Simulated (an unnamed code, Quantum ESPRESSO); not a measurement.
# Evanescent states of KZnF3, cubic perovskite type, lattice constant set to 4.047 Å, part 3 of 4

Aim: how fast states decay in the gap of KZnF3, cubic perovskite type, lattice constant set to 4.047 Å.

Quantum ESPRESSO 7.5; plane-wave DFT, LDA, GBRV ultrasoft pseudopotentials; cross-check by the unnamed code with PAW datasets.

So far. Step 2 (Self-consistent run): The run needed 10 iterations to bring the estimated error under 1e-09 Ry.

**4. Complex band structure, with epsproj = 0.01**

Level of this step: complex band structure by pwcond; plane-wave DFT, LDA, GBRV ultrasoft pseudopotentials (Quantum ESPRESSO).

A sensitivity test on the input.

Contents of cbs.w.in:

```
&inputcond
  outdir = './out'
  prefixl = 'scf'
  band_file = 'cbs.w'
  ikind = 0
  ewind = 4.0
  epsproj = 0.01
  nz1 = 7
  energy0 = 6.9
  denergy = -0.23
/
4
  0.00000000 0.00000000 1.00000000
  0.50000000 0.00000000 1.00000000
  0.50000000 0.50000000 1.00000000
  0.25000000 0.00000000 1.00000000
40
```

Run with:

```bash
OMP_NUM_THREADS=1 mpirun -n 2 pwcond.x -in cbs.w.in > cbs.w.out
```

The log of the run:

```text
[banner, memory and clock lines left out]
Program PWCOND v.7.5 starts
[citation notice left out]

[...]
./out/scf.save/

     IMPORTANT: XC functional enforced from input :
     Exchange-correlation= PZ
                           (   1   1   0   0   0   0   0)
     Any further DFT definition will be discarded
     Please, verify this is what you really want

     Reading collected, re-writing distributed wavefunctions

===== INPUT FILE containing the left lead =====

     GEOMETRY:

     lattice parameter (alat)  =       7.6477  a.u.
     the volume                =     447.2972 (a.u.)^3
     the cross section         =      58.4876 (a.u.)^2
     l of the unit cell        =       1.0000 (alat)
     number of atoms/cell      =            5
     number of atomic types    =            3

     crystal axes: (cart. coord. in units of alat)
               a(1) = (  1.0000  0.0000  0.0000 )
               a(2) = (  0.0000  1.0000  0.0000 )
               a(3) = (  0.0000  0.0000  1.0000 )

   Cartesian axes

     site n.     atom                  positions (alat units)
          1        K      tau(  1)=(  0.0000  0.0000  1.0000  )
          2        F      tau(  2)=(  0.5000  0.5000  1.0000  )
          3        Zn     tau(  3)=(  0.5000  0.5000  0.5000  )
          4        F      tau(  4)=(  0.5000  0.0000  0.5000  )
          5        F      tau(  5)=(  0.0000  0.5000  0.5000  )

     nr1s                      =           32
     nr2s                      =           32
     nr3s                      =           32
     nr1sx                     =           32
     nr2sx                     =           32
     nr3sx                     =           32
     nr1                       =           36
     nr2                       =           36
     nr3                       =           36
     nr1x                      =           36
     nr2x                      =           36
     nr3x                      =           36

 _______________________________
  Radii of nonlocal spheres:

     type       ibeta     ang. mom.          radius (alat units)
       K          1         0                    0.2648
       K          2         0                    0.2648
       K          3         1                    0.2648
       K          4         1                    0.2648
       K          5         2                    0.2648
       K          6         2                    0.2648
       F          1         0                    0.1846
       F          2         0                    0.1846
       F          3         1                    0.1846
       F          4         1                    0.1846
       Zn         1         0                    0.2380
       Zn         2         0                    0.2380
       Zn         3         1                    0.2380
       Zn         4         1                    0.2380
       Zn         5         2                    0.2380
       Zn         6         2                    0.2380
----- General information -----

----- Complex band structure calculation -----

     nrx                       =           32
     nry                       =           32
     nz1                       =            7

     energy0               =         6.9E+00
     denergy               =        -2.3E-01
     nenergy               =         40
     ecut2d                =         4.0E+01
     ewind                 =         4.0E+00
     epsproj               =         1.0E-02

     number of k_|| points=    4
                       cryst. coord.
        k(    1) = (   0.0000000   0.0000000), wk =   0.2500000
        k(    2) = (   0.5000000   0.0000000), wk =   0.2500000
        k(    3) = (   0.5000000   0.5000000), wk =   0.2500000
        k(    4) = (   0.2500000   0.0000000), wk =   0.2500000
----- Information about left lead -----

     nocros                   =           26
     noins                    =           34
     norb                     =           86
     norbf                    =           86
     nrz                      =           32

      iorb      type   ibeta   ang. mom.   m       position (alat)
        1        1       1        0        1   taunew(   1)=(  0.0000  0.0000  0.0000)
        2        1       2        0        1   taunew(   2)=(  0.0000  0.0000  0.0000)
[...]
86        2       4        1        3   taunew(  86)=(  0.5000  0.5000  1.0000)
 ngper, shell number =          185          28
 ngper, n2d =          185          54
---  E-Ef =    6.9000000  k =    0.0000000   0.0000000
---  ie =          1  ik =          1
 Nchannels of the left tip =            0
 Right moving states:
   k1(2pi/a)   k2(2pi/a)   E-Ef (eV)
 Left moving states:
   k1(2pi/a)   k2(2pi/a)   E-Ef (eV)

---  E-Ef =    6.6700000  k =    0.0000000   0.0000000
---  ie =          2  ik =          1
 Nchannels of the left tip =            0
 Right moving states:
   k1(2pi/a)   k2(2pi/a)   E-Ef (eV)
 Left moving states:
   k1(2pi/a)   k2(2pi/a)   E-Ef (eV)
[... further energies and points left out ...]
---  E-Ef =   -1.8400000  k =    0.2500000   0.0000000
---  ie =         39  ik =          4
 Nchannels of the left tip =            1
 Right moving states:
   k1(2pi/a)   k2(2pi/a)   E-Ef (eV)
   0.1967534  -0.0000000  -1.8400000
 Left moving states:
   k1(2pi/a)   k2(2pi/a)   E-Ef (eV)
  -0.1967535  -0.0000000  -1.8400000

---  E-Ef =   -2.0700000  k =    0.2500000   0.0000000
---  ie =         40  ik =          4
 Nchannels of the left tip =            2
 Right moving states:
   k1(2pi/a)   k2(2pi/a)   E-Ef (eV)
  -0.1480378   0.0000000  -2.0700000
   0.3478973  -0.0000000  -2.0700000
 Left moving states:
   k1(2pi/a)   k2(2pi/a)   E-Ef (eV)
   0.1480377   0.0000000  -2.0700000
  -0.3478975  -0.0000000  -2.0700000

[...]
```

The changed values were drawn from a wide range, not chosen for quality; the comparison shows what they did here together.

Beside the run it was changed from:

| quantity | this run | unchanged run | difference |
| --- | --- | --- | --- |
| peak of the smallest κ at the zone centre (Å⁻¹) | 0.487 | 0.481 | 0.0060 |

At one or more of the first three k points this run gives no bounded stop band to compare.

The physical values in this table move by up to 1.2 %.

**5. Complex bands with pwcond.x, with nenergy = 0**

Another try, with an input changed as a hurried user might.

Contents of cbs.bad.in:

```
&inputcond
  outdir = './out'
  prefixl = 'scf'
  band_file = 'cbs.bad'
  ikind = 0
  ewind = 4.0
  epsproj = 1e-05
  nz1 = 7
  energy0 = 6.9
  denergy = -0.23
/
4
  0.00000000 0.00000000 1.00000000
  0.50000000 0.00000000 1.00000000
  0.50000000 0.50000000 1.00000000
  0.25000000 0.00000000 1.00000000
0
```

Run with:

```bash
OMP_NUM_THREADS=1 mpirun -n 2 pwcond.x -in cbs.bad.in > cbs.bad.out
```

The log of the run:

```text
[banner, memory and clock lines left out]
Program PWCOND v.7.5 starts
[citation notice left out]

[...]
./out/scf.save/

     IMPORTANT: XC functional enforced from input :
     Exchange-correlation= PZ
                           (   1   1   0   0   0   0   0)
     Any further DFT definition will be discarded
     Please, verify this is what you really want

     Reading collected, re-writing distributed wavefunctions

===== INPUT FILE containing the left lead =====

     GEOMETRY:

     lattice parameter (alat)  =       7.6477  a.u.
     the volume                =     447.2972 (a.u.)^3
     the cross section         =      58.4876 (a.u.)^2
     l of the unit cell        =       1.0000 (alat)
     number of atoms/cell      =            5
     number of atomic types    =            3

     crystal axes: (cart. coord. in units of alat)
               a(1) = (  1.0000  0.0000  0.0000 )
               a(2) = (  0.0000  1.0000  0.0000 )
               a(3) = (  0.0000  0.0000  1.0000 )

   Cartesian axes

     site n.     atom                  positions (alat units)
          1        K      tau(  1)=(  0.0000  0.0000  1.0000  )
          2        F      tau(  2)=(  0.5000  0.5000  1.0000  )
          3        Zn     tau(  3)=(  0.5000  0.5000  0.5000  )
          4        F      tau(  4)=(  0.5000  0.0000  0.5000  )
          5        F      tau(  5)=(  0.0000  0.5000  0.5000  )

     nr1s                      =           32
     nr2s                      =           32
     nr3s                      =           32
     nr1sx                     =           32
     nr2sx                     =           32
     nr3sx                     =           32
     nr1                       =           36
     nr2                       =           36
     nr3                       =           36
     nr1x                      =           36
     nr2x                      =           36
     nr3x                      =           36

 _______________________________
  Radii of nonlocal spheres:

     type       ibeta     ang. mom.          radius (alat units)
       K          1         0                    0.2648
       K          2         0                    0.2648
       K          3         1                    0.2648
       K          4         1                    0.2648
       K          5         2                    0.2648
       K          6         2                    0.2648
       F          1         0                    0.1846
       F          2         0                    0.1846
       F          3         1                    0.1846
       F          4         1                    0.1846
       Zn         1         0                    0.2380
       Zn         2         0                    0.2380
       Zn         3         1                    0.2380
       Zn         4         1                    0.2380
       Zn         5         2                    0.2380
       Zn         6         2                    0.2380
----- General information -----

----- Complex band structure calculation -----

     nrx                       =           32
     nry                       =           32
     nz1                       =            7

     energy0               =         6.9E+00
     denergy               =        -2.3E-01
     nenergy               =          0
     ecut2d                =         4.0E+01
     ewind                 =         4.0E+00
     epsproj               =         1.0E-05

     number of k_|| points=    4
                       cryst. coord.
        k(    1) = (   0.0000000   0.0000000), wk =   0.2500000
        k(    2) = (   0.5000000   0.0000000), wk =   0.2500000
        k(    3) = (   0.5000000   0.5000000), wk =   0.2500000
        k(    4) = (   0.2500000   0.0000000), wk =   0.2500000
----- Information about left lead -----

     nocros                   =           26
     noins                    =           34
     norb                     =           86
     norbf                    =           86
     nrz                      =           32

      iorb      type   ibeta   ang. mom.   m       position (alat)
        1        1       1        0        1   taunew(   1)=(  0.0000  0.0000  0.0000)
        2        1       2        0        1   taunew(   2)=(  0.0000  0.0000  0.0000)
[...]
86        2       4        1        3   taunew(  86)=(  0.5000  0.5000  1.0000)
 ngper, shell number =          185          28
 ngper, n2d =          185         119
 ngper, shell number =          188          41
 ngper, n2d =          188         122
 ngper, shell number =          188          23
 ngper, n2d =          188         119
 ngper, shell number =          185          74
 ngper, n2d =          185         119

[...]
```

The run finished, but its numbers are not taken as the system's. The fault: no energies.

[end of part 3 of 4]

[Logs are printed without paths, hosts, clocks, repeated set-up lines and the standing remarks that a program may print on its own settings, such as how far it seeks lower states.]

[Hosts, paths, dates, database ids (printed as entryN), source tags and the programs' standing remarks are cut or masked in the printed files.]

[Maps of the electrostatic potential energy from the unnamed code leave out the sawtooth potential of an applied field or a dipole correction, so their vacuum need not be flat; planar profiles and work functions include it.]
